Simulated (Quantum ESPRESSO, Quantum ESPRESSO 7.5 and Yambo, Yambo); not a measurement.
**Excitons of AlN (honeycomb monolayer) on ever denser meshes**

Aim: follow the lowest exciton of AlN (honeycomb monolayer) as the mesh is refined.

Method: PBE and many-body steps on it, plane waves, in Quantum ESPRESSO 7.5 and Yambo 5.3.0.

**1. Set-up**

The cell holds 2 atoms: 1 Al and 1 N. Cell: a = 3.127 Å, b = 3.127 Å, c = 14.000 Å, α = 90.0°, β = 90.0°, γ = 120.0°. Vacuum lies along c.

The structure was relaxed with PBE. The runs that relaxed it are not among those shown.

**2. Empty states on the mesh, 6×6×1 mesh, 59 bands**

This step: Quantum ESPRESSO 7.5; DFT, PBE, plane waves, norm-conserving pseudopotentials.

The sums over transitions need many empty states on a uniform mesh; this step solves for them.

File pw.in:

```
&control
  calculation = 'nscf'
  prefix = 'x'
  outdir = 'o'
  pseudo_dir = 'pseudo'
/
&system
  ibrav = 0
  nat = 2
  ntyp = 2
  ecutwfc = 72.0
  nbnd = 59
  force_symmorphic = .true.
/
&electrons
  conv_thr = 1e-9
  electron_maxstep = 80
  diago_full_acc = .true.
  diago_thr_init = 5e-6
/
ATOMIC_SPECIES
  Al 26.982 Al.upf
  N 14.007 N.upf
CELL_PARAMETERS angstrom
  3.1273653039 0.0000000000 0.0000000000
  -1.5636826520 2.7083778001 0.0000000000
  0.0000000000 0.0000000000 14.0000000000
ATOMIC_POSITIONS crystal
  Al 0.3333333333 0.6666666667 0.5000000000
  N 0.6666666667 0.3333333333 0.5000000000
K_POINTS automatic
  6 6 1 0 0 0
```

Command:

```sh
$ OMP_NUM_THREADS=1 mpirun -n 8 pw.x -nk 4 -in pw.in > pw.out
```

Output:

```text
Program PWSCF v.7.5 starts

     This program is part of the open-source Quantum ESPRESSO suite
     for quantum simulation of materials; please cite
         "P. Giannozzi et al., J. Phys.:Condens. Matter 21 395502 (2009);
         "P. Giannozzi et al., J. Phys.:Condens. Matter 29 465901 (2017);
         "P. Giannozzi et al., J. Chem. Phys. 152 154105 (2020);
     in publications or presentations arising from this work. More details at

     Atomic positions and unit cell read from directory:
     o/x.save/

     Message from routine setup:
[...]
30.2253  30.4736  30.6466

          k = 0.0000 0.3849 0.0000 (  8248 PWs)   bands (ev):

[...]
25.6481  25.8068  27.0070  27.0496  27.1946  27.3314  27.9392  28.2206
    29.0044  30.4854  30.5695  31.0443  32.0271  32.0919  32.2263  32.3362
    32.9731  33.1017  33.1783

          k = 0.0000-0.5774 0.0000 (  8278 PWs)   bands (ev):

     [... further k-points ...]

     highest occupied, lowest unoccupied level (ev):    -3.1324   -0.2263

     XML data file, pseudopotentials, collected wavefunctions

=------------------------------------------------------------------------------=
   JOB DONE.
=------------------------------------------------------------------------------=
```

Wall time 3.9 s (8 MPI ranks of Intel Xeon 6975P-C (Granite Rapids), shared host); peak memory 0.61 GiB.

This step gave:

```
gap                                                           : 2.906 eV
k of the valence top                                          : 0.3333, 0.3333, 0
k of the conduction bottom                                    : 0, 0, 0
least direct gap                                              : 3.616 eV
k points computed                                             : 7
lowest point of the top converged band, above the valence top : 33.78 eV
```

On this mesh the gap is 2.906 eV.

The density comes from a self-consistent run that is not shown.

**3. Conversion and set-up**

This step: Yambo 5.3.0; conversion and set-up on PBE, plane waves, norm-conserving pseudopotentials.

The states are converted to the many-body program's format and the q mesh is built.

Command:

```sh
$ (cd o/x.save; p2y > p2y.log; mv SAVE ../..); yambo > setup.log
```

Output:

```text
 Yambo, version 5.3.0

 [02] CORE Variables Setup
 =========================

  [02.01] Unit cells
  ==================

  Cell kind             :  HCP
  Atoms in the cell     :  Al  N
  number of Al atoms    :  1
  number of N  atoms    :  1

  List of atomic masses
  Mass of Al    :  26.98200
  Mass of N     :  14.00700

  List of atomic coordinates    : [cc]
  Al1       : -0.35848E-09   3.4121       13.228      order 1
  N1       :   2.95493   1.70603  13.22808  order 2

  Alat factors          :   5.90986   5.11809  26.45617 [a.u.]
  Direct lattice volume :  800.2257 [a.u.]
[...]
BZ  Q-points                                      :   36

 K/Q-points units:
 rlu = crystal or reduced units; cc = cartesian coordinates; iku = interal k-units

 Q [1]          [rlu]:  0.000000  0.000000  0.000000
 Q [2]          [rlu]:  0.28775E-18  0.16667       0.0000
 Q [3]          [rlu]:  0.57549E-18  0.33333       0.0000
 Q [4]          [rlu]: -0.86324E-18 -0.50000       0.0000
 Q [5]          [rlu]:  0.166667  0.166667  0.000000
 Q [6]          [rlu]:  0.166667  0.333333  0.000000
 Q [7]          [rlu]:  0.333333  0.333333  0.000000

  [03.01] X indexes
  =================

   [03.01.01] Sigma indexes
   ========================

 [06] Game Over & Game summary
```

**4. Screening and self-energy, 6×6×1 mesh, 59 bands, screening to 108.8 eV**

G0W0 replaces the xc potential by the self-energy, built once from these orbitals. Only a window of levels is corrected, while the sums run over the empty bands that the input names.

This step: G0W0 on PBE, plane waves, norm-conserving pseudopotentials.

File gw1.in:

```
HF_and_locXC
gw0
dyson
ppa
em1d
rim_cut
rim_w
RandQpts= 3000000
RandGvec= 100 RL
CUTGeo= "slab z"
RandGvecW= 9 RL
EXXRLvcs= 72 Ry
VXCRLvcs= 288 Ry
Chimod= "HARTREE"
% BndsRnXp
 1 | 59 |
%
NGsBlkXp= 8 Ry
% LongDrXp
 1 | 1 | 0 |
%
% GbndRnge
 1 | 59 |
%
DysSolver= "n"
ExtendOut
PPAPntXp= 27.21138 eV
% QPkrange
 7 | 7 | 3 | 6 |
 1 | 1 | 3 | 6 |
%
```

Command:

```sh
$ OMP_NUM_THREADS=2 mpirun -n 4 yambo -F gw1.in -J gw1 -C gw1 > gw1.log
```

Output:

```text
 Yambo, version 5.3.0

 [02] CORE Variables Setup
 =========================

  [... cell, symmetries and grids as in the set-up ...]

  [02.05] Energies & Occupations
  ==============================

  [X] === General ===
  [X] Electronic Temperature                        :  0.000000  0.000000 [eV K]
  [X] Bosonic    Temperature                        :  0.000000  0.000000 [eV K]
  [X] Finite Temperature mode                       : no
  [X] El. density                                   :  0.67464E+23 [cm-3]
[...]
QP @ state[ 1 ] b range                          :   3   6
  QP @ state[ 2 ] K range                          :   7   7
  QP @ state[ 2 ] b range                          :   3   6
  GF energies kind                                 : Perdew, Burke & Ernzerhof(X)+Perdew, Burke & Ernzerhof(C)
  GF WF`s kind                                     : Perdew, Burke & Ernzerhof(X)+Perdew, Burke & Ernzerhof(C)
  Xs energies kind                                 : Perdew, Burke & Ernzerhof(X)+Perdew, Burke & Ernzerhof(C)
  Xs WF`s kind                                     : Perdew, Burke & Ernzerhof(X)+Perdew, Burke & Ernzerhof(C)

 [14] Game Over & Game summary
```

This step gave:

```
G0W0 gap on the points computed              : 5.054 eV
starting gap on the mesh                     : 2.906 eV
k of the valence top                         : 0.3333, 0.3333, 0
k of the conduction bottom                   : 0, 0, 0
least direct G0W0 gap on the computed points : 5.661 eV
```

The gap on the mesh goes from 2.91 eV to 5.05 eV, a correction of +2.15 eV.

The gap opens by 2.147 eV; the next steps shift the empty bands rigidly by 2.045 eV, the correction at the start's least direct gap.

**5. Empty states on the mesh, 6×6×1 mesh, 18 bands**

This step: Quantum ESPRESSO 7.5; DFT, PBE, plane waves, norm-conserving pseudopotentials.

pw.in, as its differences from that of step 2:

```diff
@@ -11,3 +11,3 @@
   ecutwfc = 72.0
-  nbnd = 59
+  nbnd = 18
   force_symmorphic = .true.
```

Command:

```sh
$ OMP_NUM_THREADS=1 mpirun -n 8 pw.x -nk 4 -in pw.in > pw.out
```

Output:

```text
[banner, memory and clock lines left out]
Program PWSCF v.7.5 starts

     Atomic positions and unit cell read from directory:
     o/x.save/

     Message from routine setup:
     using ibrav=0 with symmetry is DISCOURAGED, use correct ibrav instead

     bravais-lattice index     =            0
     lattice parameter (alat)  =       5.9099  a.u.
     unit-cell volume          =     800.2257 (a.u.)^3
     number of atoms/cell      =            2
     number of atomic types    =            2
     number of electrons       =         8.00
[...]
k = 0.0000 0.1925 0.0000 (  8202 PWs)   bands (ev):

   -16.5083  -5.1071  -5.0189  -4.0466   0.6303   2.2374   2.8744   4.5086
     4.7082   6.9726   7.3708   8.0431   9.7569  11.2084  12.0337  13.0044
    13.4625  15.3125

          k = 0.0000 0.3849 0.0000 (  8248 PWs)   bands (ev):

   -15.8318  -7.0548  -4.4148  -4.0790   2.1831   2.6475   4.4006   5.0799
     5.3014   6.8370   7.6162   9.3645   9.7262  10.8784  11.8599  11.8763
    11.9744  12.1174

          k = 0.0000-0.5774 0.0000 (  8278 PWs)   bands (ev):

     [... further k-points ...]

     highest occupied, lowest unoccupied level (ev):    -3.1324   -0.2263

     XML data file, pseudopotentials, collected wavefunctions
```

Elapsed: 2.7 s, on 8 MPI ranks; peak memory 0.49 GiB.

This step gave:

```yaml
gap: 2.906 eV
k_of_the_valence_top: 0.3333, 0.3333, 0
k_of_the_conduction_bottom: 0, 0, 0
least_direct_gap: 3.616 eV
k_points_computed: 7
lowest_point_of_the_top_converged_band_above_the_valence_top: 14.31 eV
```

On this mesh the gap is 2.906 eV.

**6. Conversion and set-up**

This step: Yambo 5.3.0; conversion and set-up on PBE, plane waves, norm-conserving pseudopotentials.

Command:

```sh
$ (cd o/x.save; p2y > p2y.log; mv SAVE ../..); yambo > setup.log
```

Output:

```text
 Yambo, version 5.3.0

 [02] CORE Variables Setup
 =========================

  [02.01] Unit cells
  ==================

  Cell kind             :  HCP
  Atoms in the cell     :  Al  N
  number of Al atoms    :  1
  number of N  atoms    :  1

  List of atomic masses
  Mass of Al    :  26.98200
  Mass of N     :  14.00700

  List of atomic coordinates    : [cc]
  Al1       : -0.35848E-09   3.4121       13.228      order 1
  N1       :   2.95493   1.70603  13.22808  order 2

  Alat factors          :   5.90986   5.11809  26.45617 [a.u.]
  Direct lattice volume :  800.2257 [a.u.]
[...]
BZ  Q-points                                      :   36

 K/Q-points units:
 rlu = crystal or reduced units; cc = cartesian coordinates; iku = interal k-units

 Q [1]          [rlu]:  0.000000  0.000000  0.000000
 Q [2]          [rlu]:  0.28775E-18  0.16667       0.0000
 Q [3]          [rlu]:  0.57549E-18  0.33333       0.0000
 Q [4]          [rlu]: -0.86324E-18 -0.50000       0.0000
 Q [5]          [rlu]:  0.166667  0.166667  0.000000
 Q [6]          [rlu]:  0.166667  0.333333  0.000000
 Q [7]          [rlu]:  0.333333  0.333333  0.000000

  [03.01] X indexes
  =================

   [03.01.01] Sigma indexes
   ========================

 [06] Game Over & Game summary
```

(Part 1 of 5 ends here.)

[Paths, hosts, dates, memory and timing lines, banners, echoed tables and standing remarks are left out of the program output.]

[Logs are printed without paths, hosts, clocks, repeated set-up lines and the standing remarks that a program may print on its own settings, such as how far it seeks lower states.]

[Runs of the session that timed out or met a known fault of the program may be left out.]

[Hosts, paths, dates, database ids (printed as entryN), source tags and the programs' standing remarks are cut or masked in the printed files.]
